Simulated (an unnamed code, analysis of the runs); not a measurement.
# Scatterers in a linear Sb chain, part 4 of 5

Aim: how strongly do single defects scatter electrons in this chain?

unnamed code; DFT PBE, plane waves, PAW; relaxation of a chain's period (the session's first sound run).

So far, conductance of the junction (G₀): step 5 (transmission, 12 atoms, spin collinear) 0.183.

## Step 7: Relaxing the junction, 13 atoms, spin none

This step: DFT PBE, plane waves, PAW; relaxation of a junction in a chain, ends held (unnamed code).

System of this step: linear Sb chain, S placed at the side, bridge site. The cell holds 13 atoms: 12 Sb and 1 S. Cell: a = 7.500 Å, b = 7.500 Å, c = 32.831 Å, α = 90.0°, β = 90.0°, γ = 90.0°. Regions: held atoms, 7 atoms (7 Sb); free atoms, 6 atoms (5 Sb and 1 S). Vacuum lies along a and b. The structure's axis is c.

6 atoms at the defect are free to relax, while 7 stay where the perfect chain has them, so that the ends still repeat as a lead.

The input, input.yaml:

```yaml
crystal:
  lattice:
    - [7.5, 0.0, 0.0]
    - [0.0, 7.5, 0.0]
    - [0.0, 0.0, 32.8310313884]
  atoms:
    - { symbol: Sb, position: [0.5, 0.5, 0.0] }
    - { symbol: Sb, position: [0.5, 0.5, 0.083333333] }
    - { symbol: Sb, position: [0.5, 0.5, 0.166666667] }
    - { symbol: Sb, position: [0.5, 0.5, 0.25] }
    - { symbol: Sb, position: [0.5, 0.5, 0.333333333] }
    - { symbol: Sb, position: [0.5, 0.5, 0.416666667] }
    - { symbol: Sb, position: [0.5, 0.5, 0.5] }
    - { symbol: Sb, position: [0.5, 0.5, 0.583333333] }
    - { symbol: Sb, position: [0.5, 0.5, 0.666666667] }
    - { symbol: Sb, position: [0.5, 0.5, 0.75] }
    - { symbol: Sb, position: [0.5, 0.5, 0.833333333] }
    - { symbol: Sb, position: [0.5, 0.5, 0.916666667] }
    - { symbol: S, position: [0.5, 0.76434553, 0.539374334] }
kpoints:
  mp_grid: { grid: [1, 1, 2] }
scf:
  occupations: { method: fermi_dirac, width: 0.05 }
hamiltonian:
  xc: pbe
relax:
  constraints: [{ sites: [0, 1, 2, 3, 9, 10, 11] }]
  f_tol: 0.03
  max_steps: 40
```

The run is started by

```console
$ dft run input.yaml --threads 4 --pin off --max-ram 8192MiB --backend cpu --events-out ev --progress --plain --runs-dir out
```

Numbers of over 12 decimals in the logs are rounded to 6 here.

Log:

```text
[...]
Crystal: 13 atoms, lattice volume = 1846.746 Å³
Basis set: ecut = 420 eV, 36157 PW (Γ), exchange–correlation on 108×108×450 points (8 copies of the dense FFT grid, shifted against one another)
Bands: 112, of which v1, the nominal top of the filled ones, is band 93 counted from 1 (92 counted from 0)
Symmetry: 2 space group operations
[...]
k-points: 2
[...]
SCF iter   1: F=—  HF=-78702.252023 eV  |F-HF|=—  |Δ(HF+E_count)|=         —  Δρ=2.28e-3  dr2=2.92e-1  ethr=1.77e-3  ⟨swp⟩=6.5  Hψ=856  notcnv=0  defer=7
[...]
SCF iter   6: F=-78702.214516 eV  HF=-78702.214519 eV  |F-HF|=3.53e-6  |Δ(HF+E_count)|=   3.22e-6  Δρ=1.10e-5  dr2=7.79e-6  ethr=1.21e-8  ⟨swp⟩=5.0  Hψ=730  notcnv=0
SCF 1 converged in 6 iterations: F = -78702.214516 eV  dr2 = 7.79e-6
[...]
relax step   1: F+E_penalty+E_count = -78702.21451551 eV  Δ(F+E_penalty+E_count) = +0.000e0 eV  max|allowed force component| = 1.537e0 eV/Å  Δτ_max = 0.0000 Å  (6 SCF iters, dr2 threshold 2.25e-5 eV, accepted)
[...]
SCF iter   6: F=-78702.363391 eV  HF=-78702.363413 eV  |F-HF|=2.17e-5  |Δ(HF+E_count)|=   3.64e-5  Δρ=1.75e-5  dr2=2.57e-5  ethr=5.38e-8  ⟨swp⟩=3.0  Hψ=821  notcnv=0
SCF 2 converged in 6 iterations: F = -78702.363391 eV  dr2 = 2.57e-5
relax step   2: F+E_penalty+E_count = -78702.36339087 eV  Δ(F+E_penalty+E_count) = -1.489e-1 eV  max|allowed force component| = 6.538e-1 eV/Å  Δτ_max = 0.1945 Å  (6 SCF iters, dr2 threshold 1.00e-4 eV, accepted)
SCF iter   1: F=—  HF=-78702.470490 eV  |F-HF|=—  |Δ(HF+E_count)|=         —  Δρ=1.70e-3  dr2=4.36e-2  ethr=3.03e-4  ⟨swp⟩=5.5  Hψ=749  notcnv=0  defer=12
[...]
SCF iter   5: F=-78702.464980 eV  HF=-78702.464993 eV  |F-HF|=1.26e-5  |Δ(HF+E_count)|=   6.39e-6  Δρ=2.10e-5  dr2=1.98e-5  ethr=1.44e-8  ⟨swp⟩=5.0  Hψ=855  notcnv=0
SCF 3 converged in 5 iterations: F = -78702.464980 eV  dr2 = 1.98e-5
relax step   3: F+E_penalty+E_count = -78702.46498012 eV  Δ(F+E_penalty+E_count) = -1.016e-1 eV  max|allowed force component| = 1.953e-1 eV/Å  Δτ_max = 0.1741 Å  (5 SCF iters, dr2 threshold 2.67e-5 eV, accepted)
[... from here on, the SCF cycles and remarks between the steps are left out ...]
relax step   4: F+E_penalty+E_count = -78702.56936953 eV  Δ(F+E_penalty+E_count) = -1.044e-1 eV  max|allowed force component| = 3.289e-1 eV/Å  Δτ_max = 0.1947 Å  (6 SCF iters, dr2 threshold 3.41e-6 eV, accepted)
relax step   5: F+E_penalty+E_count = -78702.69331257 eV  Δ(F+E_penalty+E_count) = -1.239e-1 eV  max|allowed force component| = 3.236e-1 eV/Å  Δτ_max = 0.1950 Å  (6 SCF iters, dr2 threshold 9.65e-6 eV, accepted)
relax step   6: F+E_penalty+E_count = -78702.84099018 eV  Δ(F+E_penalty+E_count) = -1.477e-1 eV  max|allowed force component| = 3.837e-1 eV/Å  Δτ_max = 0.1951 Å  (5 SCF iters, dr2 threshold 1.00e-4 eV, accepted)
relax step   7: F+E_penalty+E_count = -78703.04213111 eV  Δ(F+E_penalty+E_count) = -2.011e-1 eV  max|allowed force component| = 4.563e-1 eV/Å  Δτ_max = 0.1932 Å  (5 SCF iters, dr2 threshold 1.00e-4 eV, accepted)
relax step   8: F+E_penalty+E_count = -78703.25886182 eV  Δ(F+E_penalty+E_count) = -2.167e-1 eV  max|allowed force component| = 4.147e-1 eV/Å  Δτ_max = 0.1959 Å  (6 SCF iters, dr2 threshold 1.00e-4 eV, accepted)
relax step   9: F+E_penalty+E_count = -78703.38847528 eV  Δ(F+E_penalty+E_count) = -1.296e-1 eV  max|allowed force component| = 2.208e-1 eV/Å  Δτ_max = 0.1949 Å  (5 SCF iters, dr2 threshold 1.00e-4 eV, accepted)
relax step  10: F+E_penalty+E_count = -78703.39226004 eV  Δ(F+E_penalty+E_count) = -3.785e-3 eV  max|allowed force component| = 2.003e-1 eV/Å  Δτ_max = 0.1562 Å  (6 SCF iters, dr2 threshold 1.38e-5 eV, accepted)
relax step  11: F+E_penalty+E_count = -78703.40693852 eV  Δ(F+E_penalty+E_count) = -1.468e-2 eV  max|allowed force component| = 6.138e-2 eV/Å  Δτ_max = 0.2000 Å  (7 SCF iters, dr2 threshold 1.14e-5 eV, accepted)
SCF iter   1: F=—  HF=-78703.410462 eV  |F-HF|=—  |Δ(HF+E_count)|=         —  Δρ=6.26e-4  dr2=6.96e-3  ethr=9.12e-5  ⟨swp⟩=6.0  Hψ=517  notcnv=0  defer=10
[...]
SCF iter   9: F=-78703.409412 eV  HF=-78703.409412 eV  |F-HF|=5.79e-9  |Δ(HF+E_count)|=   7.31e-9  Δρ=4.05e-7  dr2=9.41e-9  ethr=5.38e-11  ⟨swp⟩=4.5  Hψ=674  notcnv=0
SCF 12 converged in 9 iterations: F = -78703.409412 eV  dr2 = 9.41e-9
relax step  12: F+E_penalty+E_count = -78703.40941160 eV  Δ(F+E_penalty+E_count) = -2.473e-3 eV  max|allowed force component| = 2.105e-2 eV/Å  Δτ_max = 0.1150 Å  (9 SCF iters, accepted)
SCF converged after 9 iterations
Free energy (F): -78703.409412 eV
[...]
Internal energy: -78703.302030 eV  (E = F + TS)
E sigma→0 (E₀):  -78703.355721 eV
Entropy (-TS):   -0.107381 eV (-8.260 meV/atom)
Fermi energy:    -1.863385 eV
[...]
--- Forces (eV/Å), atoms counted from 1 ---
  atom   1  Sb     0.00000000     0.00976486    -0.46195588
  atom   2  Sb     0.00000000    -0.03289100     0.34101588
  atom   3  Sb     0.00000000     0.07905017     0.09362873
  atom   4  Sb     0.00000000    -0.05184247     0.49187698
  atom   5  Sb     0.00000000    -0.00485444    -0.00154714
  atom   6  Sb     0.00000000    -0.00963510    -0.00021240
  atom   7  Sb     0.00000000    -0.00834761    -0.02105369
  atom   8  Sb     0.00000000    -0.01854549     0.00708233
  atom   9  Sb     0.00000000     0.00174981     0.01602924
  atom  10  Sb     0.00000000     0.00792814    -0.43453689
  atom  11  Sb     0.00000000    -0.03442980    -0.44055801
  atom  12  Sb     0.00000000     0.04200897     0.40277497
  atom  13  S      0.00000000     0.02004555     0.00743599
  max |Σ_I F_I| component: 1.99e-5 eV/Å
--- Relaxed structure (12 steps of the walk, 12 accepted, 0 SCFs on fresh bases) ---
  F+E_penalty+E_count = -78703.40941160 eV   max|allowed force component| = 2.105e-2 eV/Å
  atoms:
    - { symbol: Sb, position: [0.5, 0.5, 0.0] }
    - { symbol: Sb, position: [0.5, 0.5, 0.083333333] }
    - { symbol: Sb, position: [0.5, 0.5, 0.166666667] }
    - { symbol: Sb, position: [0.5, 0.5, 0.25] }
    - { symbol: Sb, position: [0.5, 0.496725, 0.339224] }
    - { symbol: Sb, position: [0.5, 0.657331, 0.418295] }
    - { symbol: Sb, position: [0.5, 0.397571, 0.479226] }
    - { symbol: Sb, position: [0.5, 0.392828, 0.605084] }
    - { symbol: Sb, position: [0.5, 0.646296, 0.666380] }
    - { symbol: Sb, position: [0.5, 0.5, 0.750000] }
    - { symbol: Sb, position: [0.5, 0.5, 0.833333333] }
    - { symbol: Sb, position: [0.5, 0.5, 0.916666667] }
    - { symbol: S, position: [0.5, 0.581553, 0.542352] }
```

The job ended after 22 s (4 threads of AMD EPYC 9R45, shared host; peak memory 2.5 GiB; 84 s of CPU time).

Relaxation path:

```tsv
step	energy less that of the first step (eV)	largest force component (eV/Å)
1	0.0000	1.5370
2	-0.1489	0.6538
3	-0.2505	0.1953
4	-0.3549	0.3289
5	-0.4788	0.3236
6	-0.6265	0.3837
7	-0.8276	0.4563
8	-1.0443	0.4147
9	-1.1740	0.2208
10	-1.1777	0.2003
11	-1.1924	0.0614
12	-1.1949	0.0211
```

The run keeps the 2 symmetry operations that it works with, so distortions that break them were not tested.

The atoms that moved most (Å):

```tsv
atom	dx	dy	dz	length
S13	0.000	-1.371	0.098	1.374
Sb6	0.000	1.180	0.053	1.181
Sb9	0.000	1.097	-0.009	1.097
Sb8	0.000	-0.804	0.714	1.075
Sb7	0.000	-0.768	-0.682	1.027
Sb5	0.000	-0.025	0.193	0.195
```

Final coordinates:

```cif
data_structure
_symmetry_space_group_name_H-M 'P 1'
_symmetry_Int_Tables_number 1
_cell_length_a 7.5000
_cell_length_b 7.5000
_cell_length_c 32.8310
_cell_angle_alpha 90.000
_cell_angle_beta 90.000
_cell_angle_gamma 90.000
_cell_volume 1846.75
loop_
_atom_site_label
_atom_site_type_symbol
_atom_site_fract_x
_atom_site_fract_y
_atom_site_fract_z
_atom_site_occupancy
Sb1 Sb 0.50000 0.50000 0.00000 1
Sb2 Sb 0.50000 0.50000 0.08333 1
Sb3 Sb 0.50000 0.50000 0.16667 1
Sb4 Sb 0.50000 0.50000 0.25000 1
Sb5 Sb 0.50000 0.49672 0.33922 1
Sb6 Sb 0.50000 0.65733 0.41830 1
Sb7 Sb 0.50000 0.39757 0.47923 1
Sb8 Sb 0.50000 0.39283 0.60508 1
Sb9 Sb 0.50000 0.64630 0.66638 1
Sb10 Sb 0.50000 0.50000 0.75000 1
Sb11 Sb 0.50000 0.50000 0.83333 1
Sb12 Sb 0.50000 0.50000 0.91667 1
S13 S 0.50000 0.58155 0.54235 1
```

Numbers from this step:

```
energy at zero smearing : -78703.3557 eV
```

The largest force component on a free atom ends at 0.021 eV/Å, under the limit of 0.03. S ends nearest to Sb at 2.49 Å and Sb at 2.50 Å. 4 atoms of the wire itself, hydrogen apart, moved by over 0.45 Å, up to 1.18 Å.

## Step 8: Transmission, 13 atoms, spin none

This step: DFT PBE, plane waves, PAW; transmission of a junction in a chain (unnamed code).

The transmission is computed for this geometry, without spin, unlike the transmission run before.

The input, input.yaml:

```yaml
crystal:
  lattice:
    - [7.5, 0.0, 0.0]
    - [0.0, 7.5, 0.0]
    - [0.0, 0.0, 32.8310313884]
  atoms:
    - { symbol: Sb, position: [0.5, 0.5, 0.0] }
    - { symbol: Sb, position: [0.5, 0.5, 0.083333333] }
    - { symbol: Sb, position: [0.5, 0.5, 0.166666667] }
    - { symbol: Sb, position: [0.5, 0.5, 0.25] }
    - { symbol: Sb, position: [0.5, 0.4967247633, 0.3392237792] }
    - { symbol: Sb, position: [0.5, 0.6573311395, 0.4182954112] }
    - { symbol: Sb, position: [0.5, 0.3975705585, 0.4792256412] }
    - { symbol: Sb, position: [0.5, 0.3928283455, 0.6050836576] }
    - { symbol: Sb, position: [0.5, 0.6462960347, 0.6663802337] }
    - { symbol: Sb, position: [0.5, 0.5, 0.75] }
    - { symbol: Sb, position: [0.5, 0.5, 0.833333333] }
    - { symbol: Sb, position: [0.5, 0.5, 0.916666667] }
    - { symbol: S, position: [0.5, 0.5815534929, 0.5423520503] }
kpoints:
  mp_grid: { grid: [1, 1, 4] }
scf:
  occupations: { method: fermi_dirac, width: 0.05 }
hamiltonian:
  xc: pbe
output:
  transmission:
    e_range: [-2, 2]
    de: 0.035
    kmesh: [1, 1]
    reduced_basis: true
    leads: [[11, 0]]
  dos: { projected: true, e_range: [-4, 3] }
  write_potential: true
  write_density: true
  volumetric_format: npy
```

Log:

```text
[...]
Crystal: 13 atoms, lattice volume = 1846.746 Å³
Basis set: ecut = 420 eV, 36157 PW (Γ)
Bands: 112, of which v1, the nominal top of the filled ones, is band 93 counted from 1 (92 counted from 0)
Symmetry: 2 space group operations
[...]
k-points: 3 of 4 (time reversal used)
[...]
SCF iter   1: F=—  HF=-78703.452915 eV  |F-HF|=—  |Δ(HF+E_count)|=         —  Δρ=2.27e-3  dr2=1.92e-1  ethr=1.77e-3  ⟨swp⟩=6.0  Hψ=1239  notcnv=0  defer=13
[...]
SCF iter  11: F=-78703.406180 eV  HF=-78703.406180 eV  |F-HF|=2.78e-8  |Δ(HF+E_count)|=   4.26e-9  Δρ=6.76e-7  dr2=3.60e-8  ethr=5.38e-11  ⟨swp⟩=12.3  Hψ=1125  notcnv=0
SCF 1 converged in 11 iterations: F = -78703.406180 eV  dr2 = 3.60e-8
[...]
transmission: 42 of 252 steps passed
transmission: 84 of 252 steps passed
[...]
transmission: 252 of 252 steps passed
[...]
SCF converged after 11 iterations
Free energy (F): -78703.406180 eV
[...]
Internal energy: -78703.283564 eV  (E = F + TS)
E sigma→0 (E₀):  -78703.344872 eV
Entropy (-TS):   -0.122616 eV (-9.432 meV/atom)
Fermi energy:    -1.859248 eV
[...]
--- Band table (eV) ---
  k-point 0: bands = [... 89 lower, -2.3830, -2.3173, -2.1502, -1.8794, -1.7420, -1.5374, -1.4368, -1.2797, ... 15 higher]
  k-point 1: bands = [... 89 lower, -2.4014, -2.2254, -2.2184, -1.8694, -1.8449, -1.4388, -1.3635, -1.2254, ... 15 higher]
  k-point 2: bands = [... 89 lower, -2.4281, -2.2670, -2.1249, -1.9511, -1.8593, -1.3505, -1.3476, -1.1097, ... 15 higher]
--- Transmission ---
  basis      : 497 plane waves across, 42 finite elements along
  points     : 1, standing for a mesh of 1 x 1
[...]
filled         : 12.7 meV under the level at which it is neutral
    channels       : 3.000000e0 a spin
[...]
junction   : crystal 0 to crystal 0, 0.67 to 30.77 Å
    transmission   : 7.567091e-1 a spin
    error estimate : 1.526517e-4 a spin from the reduction of the transverse basis, at the most 1.123937e-3 at -1.615000 eV
    conductance    : 1.0385e14 S/m² at 300 K (1.0383e14 on every other energy)
[...]
resistance     : 7.2091e-3 Ω µm² beyond half of each lead's own
```

Elapsed: 19 s, on 4 threads; peak memory 2.6 GiB; 68 s of CPU time.

Numbers from this step:

```
energy at zero smearing                                      : -78703.3449 eV
transmission at the energy nearest the Fermi level, one spin : 0.7567
step of the lead's Hamiltonian                               : 90.5 meV
conductance of the junction                                  : 0.7539 G₀
```

Table of transmission, one spin by energy, zero at the Fermi level:

```tsv
energy (eV)	transmission, one spin
-2.000	0.201
-1.790	0.770
-1.650	0.997
-1.615	0.991
-1.405	0.822
-1.230	1.29
-1.195	1.21
-0.985	0.915
-0.810	0.771
-0.600	0.511
-0.390	0.532
-0.215	0.659
-0.005	0.757
0.205	0.743
0.275	0.787
0.415	0.694
0.590	0.742
0.800	0.871
1.010	0.968
1.185	0.838
1.395	0.787
1.605	0.878
1.815	0.950
```

Table of open channels of the lead, one spin by energy, zero at the Fermi level:

```tsv
energy (eV)	open channels of the lead, one spin
-2.000	1
-1.790	1
-1.615	3
-1.405	3
-1.195	3
-0.985	3
-0.810	3
-0.600	3
-0.390	3
-0.215	3
-0.005	3
0.205	3
0.415	3
0.590	3
0.800	3
1.010	3
1.185	3
1.395	3
1.605	3
1.815	3
```

Projected DOS an atom over height of the atomic layer and energy from the Fermi level. Layers: Sb Sb Sb Sb Sb Sb Sb S Sb Sb Sb Sb Sb (hydrogen named only where alone); broadened by a Gaussian of 0.15 eV, since few k-points sample the long cell.

Ten even steps from '_' (0.06 states/eV) to '@' (3.51 states/eV), each cell a mean:
```
__..::--::::..__....::--::
....::::::--::__::::::::::
....::::..::..__::--..::::
--::..==::::::__::::----..
--::__--::..::__::..--::__
....::__==__::__..__--__::
..::::..++__::__....==__--
..--::--==::..__..--==..==
::::::--::--..__..==::::::
==::::++::--....::==::==..
----++====**--..--++--==--
++**##++==++--..--====**++
**++==::::::::__::::--==++
....____..::..__..........
__________________________
______________--__________
______......::@@::......__
______________--__________
____________..++..________
____________::**::________
........____--**--........
______________..__________
```
Columns: height of the atomic layer (Å) from 0 to 30.1 (not evenly spaced); rows upwards: energy from the Fermi level (eV) from -3.98 to 1.47.

The conductance is 0.754 G₀, with 3 channels a spin open in the lead. The lead's Hamiltonian steps by 90.5 meV, which the program calls too much for a lead.

## Step 9: Conductance and thermopower from T(E), 13 atoms

This step: Landauer integrals over the computed T(E), interpolated linearly between its energies (analysis of the runs above).

Numbers from this step:

* conductance at 300 K, interpolated from T(E): 0.7536 G₀
* thermopower at 300 K: -1.105 μV/K
* Lorenz number over L0: 0.9866

T(E) held rigid; rough near sharp steps of T(E). Table of conductance at 300 K by shift of the leads' level:

shift of the leads' level (eV), conductance at 300 K (G₀) and a bar from the least value:
```
     -1.6       0.98 #####################
     -1.4       0.86 ################
     -1.2       1.18 ##############################
     -1.0       0.92 ##################
     -0.8       0.75 ###########
     -0.6       0.52 
     -0.4       0.53 #
     -0.2       0.67 #######
      0.0       0.75 ###########
      0.2       0.75 ##########
      0.4       0.69 ########
      0.6       0.75 ##########
      0.8       0.87 ################
      1.0       0.96 ####################
      1.2       0.83 ##############
      1.4       0.79 ############
      1.6       0.88 ################
```

T(E) held rigid; rough near sharp steps of T(E). The thermopower at 300 K by shift of the leads' level:

shift of the leads' level (eV), thermopower at 300 K (μV/K) and a bar from the least value:
```
    -1.65       -1.9 ###############
    -1.55        4.6 ####################
    -1.40       -4.4 ############
    -1.30      -18.6 
    -1.20        7.6 #######################
    -1.10       10.6 #########################
    -0.95        3.1 ###################
    -0.85       11.4 ##########################
    -0.75       16.0 ##############################
    -0.65       11.3 ##########################
    -0.50       -1.1 ###############
    -0.40       -6.8 ##########
    -0.30       -8.9 ########
    -0.15       -6.1 ###########
    -0.05       -2.6 ##############
     0.05        0.1 ################
     0.15        0.9 #################
     0.30        7.2 ######################
     0.40       -2.3 ##############
     0.50       -2.9 ##############
     0.65       -5.1 ############
     0.75       -5.9 ###########
     0.85       -5.1 ############
     0.95       -2.0 ##############
     1.10        5.9 #####################
     1.20        7.1 ######################
     1.30        1.4 #################
     1.40       -2.9 ##############
     1.55       -3.7 #############
     1.65       -3.2 #############
```

The two levels move by half the bias each and T(E) is held rigid. Table of current from the zero-bias T(E) by bias:

```tsv
bias (V)	current from the zero-bias T(E) (μA)
0.000	0
0.100	5.83
0.200	11.6
0.300	17.3
0.400	22.8
0.500	28.2
0.600	33.4
0.700	38.3
0.800	43.0
0.900	47.7
1.000	52.4
1.100	57.1
1.200	62.0
1.300	67.0
1.400	72.3
1.500	77.9
1.600	84.0
1.700	90.5
1.800	97.4
1.900	104
2.000	112
```

The thermopower is -1.10 μV/K. The Lorenz ratio is 0.99, where the Wiedemann-Franz law gives 1. Moving the level by up to 0.1 eV either way gives -4.4 to 0.73 μV/K.

[end of part 4 of 5]

[Logs are printed without paths, hosts, clocks, repeated set-up lines and the standing remarks that a program may print on its own settings, such as how far it seeks lower states.]

[Hosts, paths, dates, database ids (printed as entryN), source tags and the programs' standing remarks are cut or masked in the printed files.]
